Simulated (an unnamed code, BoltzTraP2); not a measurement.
# KBeBr3 (invented, started as perovskite): band edges, effective masses and transport, part 2 of 4

Wanted: the gap, valleys, effective masses and constant-relaxation-time transport of KBeBr3 (invented, started as perovskite).

unnamed code; DFT LDA, scalar-relativistic, plane waves, PAW.

So far, gap on the ground-state mesh (eV): step 2 (a first look on a coarse mesh) 1.09; step 3 (relaxing cell and atoms, k-mesh 6×6×6, smearing width 0.02 eV) 1.07. The relaxed cell has a = 4.858 Å (conventional setting).

## 5. Band mesh and path

Transport needs the bands over the whole zone. They are solved at fixed density on 10×10×10 points, with empty bands.

input.yaml

```yaml
crystal:
  lattice:
    - [4.8582781118, 0.0, 0.0]
    - [0.0, 4.8582781118, 0.0]
    - [0.0, 0.0, 4.8582781118]
  atoms:
    - { symbol: K, position: [0.0, 0.0, 0.0] }
    - { symbol: Be, position: [0.5, 0.5, 0.5] }
    - { symbol: Br, position: [0.5, 0.5, 0.0] }
    - { symbol: Br, position: [0.5, 0.0, 0.5] }
    - { symbol: Br, position: [0.0, 0.5, 0.5] }
kpoints:
  mp_grid: { grid: [6, 6, 6] }
  band_path:
    path:
      - [[0.0, 0.0, 0.0], [0.0, 0.5, 0.0], [0.5, 0.5, 0.0], [0.0, 0.0, 0.0], [0.5, 0.5, 0.5], [0.0, 0.5, 0.0]]
      - [[0.5, 0.5, 0.5], [0.5, 0.5, 0.0]]
    npoints: 8
hamiltonian:
  xc: lda
scf:
  occupations: { method: gaussian, width: 0.01 }
  n_extra_bands: 11
output:
  eigenvalues: true
  boltztrap: { nscf_kmesh: [10, 10, 10] }
checkpoint:
  read: start.run
  write: ck
  compress: false
  write_wavefunctions: false
  write_every: 100000
```

Run with:

```bash
> dft run input.yaml --threads 4 --pin off --max-ram 9216MiB --backend cpu --events-out ev --progress --plain --runs-dir out
```

Numbers of over 12 decimals in the logs are rounded to 6 here.

The program printed:

```text
[...]
Crystal: 5 atoms, lattice volume = 114.669 Å³
Basis set: ecut = 420 eV, 2205 PW (Γ)
Bands: 27, of which v1, the nominal top of the filled ones, is band 16 counted from 1 (15 counted from 0)
Symmetry: 48 space group operations
[...]
k-points: 20 of 216
[...]
SCF iter   1: F=—  HF=-9671.442196 eV  |F-HF|=—  |Δ(HF+E_count)|=         —  Δρ=6.06e-7  dr2=1.75e-10  ethr=1.51e-7  ⟨swp⟩=4.2  Hψ=5097  notcnv=0
eigensolver tolerance schedule: the retry pair's looser diagonalisation over-reported the residual by 277007.47 of it (diagonalisation noise at an unbounded share of the residual, at the tolerance the schedule requests for it); recorded, not acted on — ethr = c·dr2/N_el stays at c = 1.0e-1
[...]
SCF iter   2: F=-9671.442196 eV  HF=-9671.442196 eV  |F-HF|=3.46e-11  |Δ(HF+E_count)|=   1.22e-7  Δρ=3.18e-7  dr2=5.12e-11  ethr=1.00e-12  ⟨swp⟩=6.8  Hψ=2336  notcnv=0
SCF 1 converged in 2 iterations: F = -9671.442196 eV  dr2 = 5.12e-11
[...]
NSCF: frozen V_eff on 50 k-points
[...]
SCF converged after 2 iterations
Free energy (F): -9671.442196 eV
[...]
Internal energy: -9671.442196 eV  (E = F + TS)
E sigma→0 (E₀):  -9671.442196 eV
Fermi energy:    5.037533 eV
[...]
--- Band table (eV; the first three rows and the last of 20) ---
  k-point 0: bands = [... 12 lower, 3.2437, 3.7704, 3.7704, 3.7704, 5.5724, 8.8246, 9.8389, 9.8389, ... 7 higher]
  k-point 1: bands = [... 12 lower, 3.1133, 3.2619, 3.6597, 3.6597, 6.0729, 9.3327, 10.1002, 10.2998, ... 7 higher]
  k-point 2: bands = [... 12 lower, 2.7841, 2.8567, 3.5225, 3.5225, 7.2357, 10.3030, 10.5625, 11.1559, ... 7 higher]
  k-point 19: bands = [... 12 lower, 3.4620, 4.5026, 4.5026, 4.5026, 8.2873, 8.2873, 8.2873, 9.4020, ... 7 higher]
```

It took 3.4 s on 4 threads of Arm Neoverse V2, shared host; peak memory 0.38 GiB.

Electronic bands along the path, in eV, zero at the Fermi level of the run; v1 is the highest filled band, c1 the lowest empty one:

```
    point     v4     v3     v2     v1    c1    c2    c3    c4
        Γ  -1.79  -1.27  -1.27  -1.27  0.54  3.79  4.80  4.80
  halfway  -2.08  -2.06  -1.46  -1.46  1.55  4.79  5.37  5.76
        X  -2.44  -2.29  -1.56  -1.56  3.66  4.07  5.81  6.76
  halfway  -2.49  -2.04  -1.67  -1.19  3.73  4.08  6.53  6.90
        M  -2.55  -2.55  -1.61  -0.58  3.89  3.89  5.58  6.62
  halfway  -2.21  -1.83  -1.75  -1.13  2.05  5.50  5.90  5.96
        Γ  -1.79  -1.27  -1.27  -1.27  0.54  3.79  4.80  4.80
  halfway  -2.94  -1.23  -1.13  -1.13  2.26  5.47  6.14  6.14
        R  -1.57  -0.54  -0.54  -0.54  3.25  3.25  3.25  4.36
  halfway  -2.27  -1.43  -1.18  -1.05  3.62  3.94  5.72  6.18
        X  -2.44  -2.29  -1.56  -1.56  3.66  4.07  5.81  6.76
jump to R  -1.57  -0.54  -0.54  -0.54  3.25  3.25  3.25  4.36
  halfway  -1.59  -1.26  -1.26  -0.56  3.65  3.65  4.75  5.15
        M  -2.55  -2.55  -1.61  -0.58  3.89  3.89  5.58  6.62
```

The path shows an indirect gap of 1.07 eV (valence top at R, conduction bottom at Γ). The least direct gap is 1.80 eV.

## 6. Effective masses

The curvature is taken from levels at small steps around each extremum, in 13 directions and at two step lengths.

input.yaml, the sections that differ from step 5:

```yaml
kpoints:
  mp_grid: { grid: [6, 6, 6] }
output:
  eigenvalues: true
  eigenstates:
    kpoints:
      - [0.0, 0.0, 0.0]
      - [0.006185752, 0.0, 0.0]
      - [0.0, 0.006185752, 0.0]
      - [0.0, 0.0, 0.006185752]
      - [0.004373987, 0.004373987, 0.0]
      - [0.004373987, -0.004373987, 0.0]
      - [0.004373987, 0.0, 0.004373987]
      - [0.004373987, 0.0, -0.004373987]
      [... 98 more points cut here ...]
# crystal, hamiltonian, scf, checkpoint: as in step 5
```

The program printed:

```text
[...]
Crystal: 5 atoms, lattice volume = 114.669 Å³
Basis set: ecut = 420 eV, 2205 PW (Γ)
Bands: 27, of which v1, the nominal top of the filled ones, is band 16 counted from 1 (15 counted from 0)
Symmetry: 48 space group operations
[...]
k-points: 20 of 216
[...]
SCF iter   2: F=-9671.442196 eV  HF=-9671.442196 eV  |F-HF|=3.46e-11  |Δ(HF+E_count)|=   1.22e-7  Δρ=3.18e-7  dr2=5.12e-11  ethr=1.00e-12  ⟨swp⟩=6.8  Hψ=2336  notcnv=0
SCF 1 converged in 2 iterations: F = -9671.442196 eV  dr2 = 5.12e-11
[...]
SCF converged after 2 iterations
Free energy (F): -9671.442196 eV
[...]
Internal energy: -9671.442196 eV  (E = F + TS)
E sigma→0 (E₀):  -9671.442196 eV
Fermi energy:    5.037533 eV
[...]
--- Band table (eV; the first three rows and the last of 20) ---
  k-point 0: bands = [... 12 lower, 3.2437, 3.7704, 3.7704, 3.7704, 5.5724, 8.8246, 9.8389, 9.8389, ... 7 higher]
  k-point 1: bands = [... 12 lower, 3.1133, 3.2619, 3.6597, 3.6597, 6.0729, 9.3327, 10.1002, 10.2998, ... 7 higher]
  k-point 2: bands = [... 12 lower, 2.7841, 2.8567, 3.5225, 3.5225, 7.2357, 10.3030, 10.5625, 11.1559, ... 7 higher]
  k-point 19: bands = [... 12 lower, 3.4620, 4.5026, 4.5026, 4.5026, 8.2873, 8.2873, 8.2873, 9.4020, ... 7 higher]
```

The job ended after 4.4 s (4 threads; peak memory 0.41 GiB; 17 s of CPU time).

This step gave:

```
gap                             : 1.070 eV
least direct gap at the extrema : 1.802 eV
```

Principal masses from central differences at 0.008 and 0.03 1/Å; none where several bands meet, where no mass tensor could be fitted or where the gap at the point is too small for a parabola. Band extrema:

```
      band  point    k1    k2    k3  valleys in the zone  degeneracy  E - E_VBM (eV)  direct gap there (eV)  m1 (m_e)  m2 (m_e)  m3 (m_e)  DOS mass of one valley (m_e)  conductivity mass (m_e)  non-parabolicity (1/eV)
conduction      Γ     0     0     0                    1           1            1.07                  1.802       0.3       0.3       0.3                           0.3                      0.3                        -
   valence      R  -0.5  -0.5  -0.5                    1           3               0                  3.785         -         -         -                             -                        -                        -
```

Cartesian directions of the cell. Directional masses, by row:

```
      band  point  branch from the edge  offset from the edge (eV)  m along 100 (m_e)  m along 010 (m_e)  m along 001 (m_e)  m along 110 (m_e)  m along 101 (m_e)  m along 011 (m_e)  m along 111 (m_e)
conduction      Γ                     1                          0              0.299              0.299              0.299                0.3                0.3                0.3              0.299
   valence      R                     1                          0               13.5               13.5               13.5               1.59               1.59               1.59               1.23
   valence      R                     2                          0              0.455              0.455              0.455              0.608              0.608              0.608              0.547
   valence      R                     3                          0              0.455              0.455              0.455              0.455              0.455              0.455              0.547
```

The band alignment (eV, zero at the valence-band maximum):

```
              energy (eV)
conduction Γ         1.07
   valence R         0.00
   valence R         0.00
   valence R         0.00
```

The refined gap is 1.070 eV, within a few meV of the value on the ground-state mesh. The valence top is threefold here, which spin–orbit coupling would split.

[end of part 2 of 4]

[Launcher and loader lines and one remark on files are left out of these logs.]

[Logs are printed without paths, hosts, clocks, repeated set-up lines and the standing remarks that a program may print on its own settings, such as how far it seeks lower states.]

[Hosts, paths, dates, database ids (printed as entryN), source tags and the programs' standing remarks are cut or masked in the printed files.]
